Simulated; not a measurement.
# A low-energy model for MoBr3 (honeycomb trihalide sheet): bands, U and J, part 2 of 2

Aim: U, U′ and J for the Mo t2g shell of MoBr3 (honeycomb trihalide sheet).

Non-magnetic PBE, then constrained RPA, plane waves, PAW.

So far. Step 2 (PBE bands and orbital weights): The gap is indirect, with the least direct gap 0.08 eV higher.

### Step 3. Constrained RPA: Mo t2g, bands v3 to c3, 6×6×1 mesh, medium accuracy

Constrained RPA screens the interaction with every transition except those inside the target bands, which a later many-body model would treat itself.

This step: constrained RPA on PBE, plane waves, PAW.

input.yaml reads:

```yaml
crystal:
  lattice:
    - [-2.45280825, 4.9056165, -2.45280825]
    - [-2.45280825, -2.45280825, 4.9056165]
    - [17.23921716, 17.23921716, 17.23921716]
  atoms:
    - { symbol: Mo, position: [0.3333333333, 0.6666666667, 0.3186555567] }
    - { symbol: Mo, position: [0.6666666667, 0.3333333333, 0.3186555567] }
    - { symbol: Br, position: [0.3224419723, 0.0, 0.3716946409] }
    - { symbol: Br, position: [0.0, 0.3224419723, 0.3716946409] }
    - { symbol: Br, position: [0.6775580277, 0.6775580277, 0.3716946409] }
    - { symbol: Br, position: [0.6775580277, 0.0, 0.2656164726] }
    - { symbol: Br, position: [0.0, 0.6775580277, 0.2656164726] }
    - { symbol: Br, position: [0.3224419723, 0.3224419723, 0.2656164726] }
  periodic: [true, true, false]
kpoints:
  mp_grid: { grid: [6, 6, 1] }
hamiltonian:
  xc: pbe
scf:
  occupations: { method: gaussian, width: 0.08 }
  n_extra_bands: 24
  max_iter: 150
  lower_state_search: "off"
output:
  crpa:
    kmesh: [6, 6, 1]
    target_bands: [v3, c3]
    projections: [{ species: Mo, l: d, shell: 4, orbitals: [dxz, dyz, dxy] }]
  local_orbitals:
    kmesh: [12, 12, 1]
    orbitals: [{ species: Mo, l: d, shell: 4, orbitals: [dxz, dyz, dxy] }]
    window: { bands: [v3, c3] }
    seedname: lo
```

Started as:

```bash
$ dft run input.yaml --threads 8 --pin off --max-ram 14745MiB --backend cpu --events-out ev --progress --plain --runs-dir out
```

Numbers of over 12 decimals in the logs are rounded to 6 here.

What it wrote:

```text
[...]
Crystal: 8 atoms, lattice volume = 933.442 Å³
Basis set: ecut = 420 eV, 18129 PW (Γ)
Bands: 59, of which v1, the nominal top of the filled ones, is band 35 counted from 1 (34 counted from 0)
Symmetry: 12 space group operations
[...]
k-points: 7 of 36
[...]
SCF iter   1: F=—  HF=-26614.525971 eV  |F-HF|=—  |Δ(HF+E_count)|=         —  Δρ=2.80e-3  dr2=1.25e-1  ethr=1.77e-3  ⟨swp⟩=14.3  Hψ=3243  notcnv=0  defer=46
[...]
SCF iter   7: F=-26614.514027 eV  HF=-26614.514027 eV  |F-HF|=4.42e-8  |Δ(HF+E_count)|=   4.70e-7  Δρ=1.64e-6  dr2=1.76e-8  ethr=1.43e-10  ⟨swp⟩=28.0  Hψ=3709  notcnv=0
SCF 1 converged in 7 iterations: F = -26614.514027 eV  dr2 = 1.76e-8
[...]
NSCF: frozen V_eff on 22 k-points
[...]
cRPA screening: q 1/36
cRPA screening: q 2/36
cRPA screening: q 6/36 (q-point 3)
cRPA screening: q 10/36 (q-point 4)
cRPA screening: q 12/36 (q-point 8)
cRPA screening: q 14/36 (q-point 9)
cRPA screening: q 18/36 (q-point 10)
cRPA screening: q 22/36 (q-point 11)
cRPA screening: q 26/36 (q-point 12)
cRPA screening: q 28/36 (q-point 15)
cRPA screening: q 30/36 (q-point 16)
cRPA screening: q 34/36 (q-point 17)
cRPA screening: q 36/36 (q-point 22)
SCF converged after 7 iterations
Free energy (F): -26614.514027 eV
[...]
Internal energy: -26614.514022 eV  (E = F + TS)
E sigma→0 (E₀):  -26614.514024 eV
Entropy (-TS):   -0.000004 eV (-0.001 meV/atom)
Fermi energy:    -4.859492 eV
[...]
--- Band table (eV; the first three rows and the last of 7) ---
  k-point 0: bands = [... 31 lower, -6.4192, -5.2545, -5.2511, -5.2511, -4.6562, -4.5386, -4.5386, -2.8302, ... 20 higher]
  k-point 1: bands = [... 31 lower, -6.6394, -5.3592, -5.1931, -5.1378, -4.5566, -4.5313, -4.4981, -3.1414, ... 20 higher]
  k-point 2: bands = [... 31 lower, -6.9436, -5.6244, -5.4125, -5.0880, -4.5621, -4.5006, -4.2573, -3.2769, ... 20 higher]
  k-point 6: bands = [... 31 lower, -7.2628, -5.7159, -5.6752, -5.6752, -4.4645, -4.2463, -4.2463, -2.7374, ... 20 higher]
  the weakly bound empty levels are not read free of the cell's end (no_gap_told)
--- cRPA (band scheme, projected local orbitals): target bands 33..38 (1-based), 6 Wannier function(s), 6×6×1 mesh, 76 bands' worth read of 81 solved, ecut_chi 136.0 eV, v(q+G=0) probe_charge, pair densities all_electron ---
  bands read: the sum over 76 bands ends inside a degenerate multiplet in 2 slots, whose members it reads at an even weight; the widest, k=14: bands 76 to 77 (counted from 1) at 1/2 each
  χ-basis size per q: N_G = 3333..3388
  window electrons = 6.0000, filled by tetrahedron_uncorrected; constrained ε̄⁻¹(q = 0, 0) head = 0.689577; min gauge Gram eig = 0.5804
  Kanamori averages over each shell's own Wannier functions (sites counted from 0, functions from 1):
  Each shell's averages of U are screened by what lies outside the whole window alone: parameters of one model of all the shells.
    Site 0, 4D, 3 of 5 d orbitals (Wannier functions 1, 2, 3; wannier90's mr 2, 3, 5):
      screened: U = 3.1786 eV, U' = 2.6066 eV, J = 0.2578 eV
      screened, to within: U = 9.9e-3 eV, U' = 9.9e-3 eV, J = 4.6e-4 eV
      bare: V = 10.5991 eV, V' = 9.7706 eV, J = 0.3742 eV
    Site 1, 4D, 3 of 5 d orbitals (Wannier functions 4, 5, 6; wannier90's mr 2, 3, 5):
      screened: U = 3.1786 eV, U' = 2.6066 eV, J = 0.2578 eV
      screened, to within: U = 9.9e-3 eV, U' = 9.9e-3 eV, J = 4.6e-4 eV
      bare: V = 10.5991 eV, V' = 9.7706 eV, J = 0.3742 eV
  Hermiticity witness max|P − P†| over intra, direct and exchange elements: 9.77e-15 eV (screened), 4.21e-17 eV (bare)
  Reality witness max|Im| over intra, direct and exchange elements: 1.50e-16 eV (screened), 3.08e-16 eV (bare)
```

Run time: 12 min. Hardware: 8 threads of Arm Neoverse V2, shared host; peak memory 8.3 GiB.

Numbers from this step:

| Quantity | Value |
| --- | --- |
| U | 3.179 eV |
| U prime (inter-orbital) | 2.607 eV |
| J | 0.2578 eV |
| bare V | 10.60 eV |
| bare J | 0.3742 eV |
| stated bound on U | 0.009817 eV |
| U over bare V | 0.2999 |
| electrons in the window | 6 |
| head of the constrained inverse dielectric matrix | 0.6896 |
| least eigenvalue of the projection's overlap | 0.5804 |
| target functions | 6 |
| bands in the sums | 76 |
| r.m.s. miss of the model bands | 5.51e-5 eV |
| width of the target bands | 1.727 eV |
| weight of the projected orbitals in the window | 0.7639 |

On the Mo t2g shell, screening brings the on-site interaction from 10.6 eV down to U = 3.18 eV.

Kanamori averages over each shell's functions. Crpa shells, by row:

| site | element | shell | orbitals | U (eV) | U' (eV) | J (eV) | bare V (eV) | bare V' (eV) | bare J (eV) | bound on U (eV) |
| --- | --- | --- | --- | --- | --- | --- | --- | --- | --- | --- |
| 1 | Mo | 4D | 3 | 3.179 | 2.607 | 0.2578 | 10.6 | 9.771 | 0.3742 | 0.009817 |
| 2 | Mo | 4D | 3 | 3.179 | 2.607 | 0.2578 | 10.6 | 9.771 | 0.3742 | 0.009817 |

Density-density elements U_iijj, eV. U matrix, by row:

| orbital | Mo1 dxz | Mo1 dyz | Mo1 dxy | Mo2 dxz | Mo2 dyz | Mo2 dxy |
| --- | --- | --- | --- | --- | --- | --- |
| Mo1 dxz | 3.179 | 2.607 | 2.607 | 1.549 | 1.623 | 1.586 |
| Mo1 dyz | 2.607 | 3.179 | 2.607 | 1.623 | 1.719 | 1.623 |
| Mo1 dxy | 2.607 | 2.607 | 3.179 | 1.586 | 1.623 | 1.549 |
| Mo2 dxz | 1.549 | 1.623 | 1.586 | 3.179 | 2.607 | 2.607 |
| Mo2 dyz | 1.623 | 1.719 | 1.623 | 2.607 | 3.179 | 2.607 |
| Mo2 dxy | 1.586 | 1.623 | 1.549 | 2.607 | 2.607 | 3.179 |

Exchange elements U_ijji, eV. J matrix, by row:

| orbital | Mo1 dxz | Mo1 dyz | Mo1 dxy | Mo2 dxz | Mo2 dyz | Mo2 dxy |
| --- | --- | --- | --- | --- | --- | --- |
| Mo1 dxz | - | 0.258 | 0.258 | 0.001 | 0.006 | 0.015 |
| Mo1 dyz | 0.258 | - | 0.258 | 0.006 | 0.026 | 0.006 |
| Mo1 dxy | 0.258 | 0.258 | - | 0.015 | 0.006 | 0.001 |
| Mo2 dxz | 0.001 | 0.006 | 0.015 | - | 0.258 | 0.258 |
| Mo2 dyz | 0.006 | 0.026 | 0.006 | 0.258 | - | 0.258 |
| Mo2 dxy | 0.015 | 0.006 | 0.001 | 0.258 | 0.258 | - |

Projected local orbitals of the target window. The electronic bands at the labelled points (eV, zero at the Fermi level; v1 is the highest filled band, c1 the lowest empty one):

| point | v3 | v2 | v1 | c1 | c2 | c3 |
| --- | --- | --- | --- | --- | --- | --- |
| Γ | -0.40 | -0.39 | -0.39 | 0.20 | 0.32 | 0.32 |
| halfway | -0.61 | -0.42 | -0.23 | 0.32 | 0.33 | 0.49 |
| M | -1.02 | -0.69 | -0.25 | 0.26 | 0.39 | 0.70 |
| halfway | -0.96 | -0.76 | -0.50 | 0.32 | 0.51 | 0.67 |
| K | -0.86 | -0.82 | -0.82 | 0.40 | 0.61 | 0.61 |
| halfway | -0.53 | -0.52 | -0.40 | 0.34 | 0.43 | 0.50 |
| Γ | -0.40 | -0.39 | -0.39 | 0.20 | 0.32 | 0.32 |

The same for Kohn-Sham, solved directly:

| point | v3 | v2 | v1 | c1 | c2 | c3 |
| --- | --- | --- | --- | --- | --- | --- |
| Γ | -0.40 | -0.39 | -0.39 | 0.20 | 0.32 | 0.32 |
| M | -1.02 | -0.69 | -0.25 | 0.26 | 0.39 | 0.70 |
| K | -0.86 | -0.82 | -0.82 | 0.40 | 0.61 | 0.61 |
| Γ | -0.40 | -0.39 | -0.39 | 0.20 | 0.32 | 0.32 |

The first set of electronic bands as a text plot (rows in eV):

```
    0.7 |               ++++++++++++++
    0.6 |             ++             +++++++++++++
    0.5 |           ++             ++          +++++++
    0.5 |         ++            +++                 +++++
    0.4 |       ++  ++++++++++++    ++++++++++++++    +++++
    0.3 |+++++++++++++++        ++++              +++++++++++++++
    0.2 |+++++          ++++++++                             ++++
    0.2 |
    0.1 |
    0.0 |
   -0.1 |
   -0.1 |
   -0.2 |         ****
   -0.3 |     ****    **********                         ****
   -0.3 | ********              **                    ***    ***
   -0.4 |*****    **              *                 **   ********
   -0.5 |     **    **             *              **  ***
   -0.6 |       **    **            *               **
   -0.6 |         **    **           *         *****
   -0.7 |           **    ********    **     *****
   -0.8 |             **          ****  *  ****
   -0.8 |                             *******
   -0.9 |               **          ****
   -1.0 |                 **********
         Γ                   M           K                      Γ
```

Onsite levels, by row:

| orbital | level less Fermi level (eV) |
| --- | --- |
| Mo1 dxz | -0.0683 |
| Mo1 dyz | -0.0683 |
| Mo1 dxy | -0.0683 |
| Mo2 dxz | -0.0683 |
| Mo2 dyz | -0.0683 |
| Mo2 dxy | -0.0683 |

Largest distinct elements between sites. Hoppings, by row:

| from | to | cell | distance (Å) | t (eV) |
| --- | --- | --- | --- | --- |
| Mo2 dxy | Mo1 dxy | 1 0 0 | 3.469 | -0.4775 |
| Mo1 dyz | Mo2 dyz | -1 0 0 | 3.469 | 0.1284 |
| Mo2 dxz | Mo1 dxz | 1 1 0 | 6.938 | -0.08 |
| Mo2 dxz | Mo1 dyz | 1 0 0 | 3.469 | 0.0534 |
| Mo2 dxy | Mo2 dxz | -1 -1 0 | 6.008 | -0.0513 |
| Mo2 dxy | Mo2 dxy | 2 1 0 | 10.41 | -0.0214 |
| Mo2 dxy | Mo1 dyz | 1 0 0 | 3.469 | -0.0195 |
| Mo2 dxz | Mo2 dxz | 0 1 0 | 6.008 | 0.016 |
| Mo2 dxz | Mo1 dyz | -1 0 0 | 9.178 | 0.0157 |
| Mo1 dyz | Mo1 dxy | 1 0 0 | 6.008 | -0.0147 |
| Mo1 dxy | Mo2 dyz | -2 0 0 | 9.178 | -0.012 |
| Mo2 dxz | Mo1 dyz | -1 -1 0 | 6.938 | -0.01 |

### Step 4. What came out

| Property | Result |
| --- | --- |
| Mo t2g | U 3.18 eV, U′ 2.61 eV, J 0.26 eV, bare V 10.6 eV |
| method | constrained RPA on non-magnetic PBE, 6×6×1 mesh, static; search for lower states off |

What this shows: For Mo t2g, screening cuts the on-site interaction from 10.60 eV to 3.18 eV. U − 2J differs from U′ by +0.06 eV, so the Kanamori relation holds well. U is 1.8 times the width of the target bands. The parent state is non-magnetic and the interaction static (zero frequency); U depends on the window and the orbitals, so it belongs to this model alone.

[Paths, hosts, dates, memory and timing lines, banners, echoed tables and standing remarks are left out of the program output.]

[Logs are printed without paths, hosts, clocks, repeated set-up lines and the standing remarks that a program may print on its own settings, such as how far it seeks lower states.]

[Runs of the session that timed out or met a known fault of the program may be left out.]

[Hosts, paths, dates, database ids (printed as entryN), source tags and the programs' standing remarks are cut or masked in the printed files.]
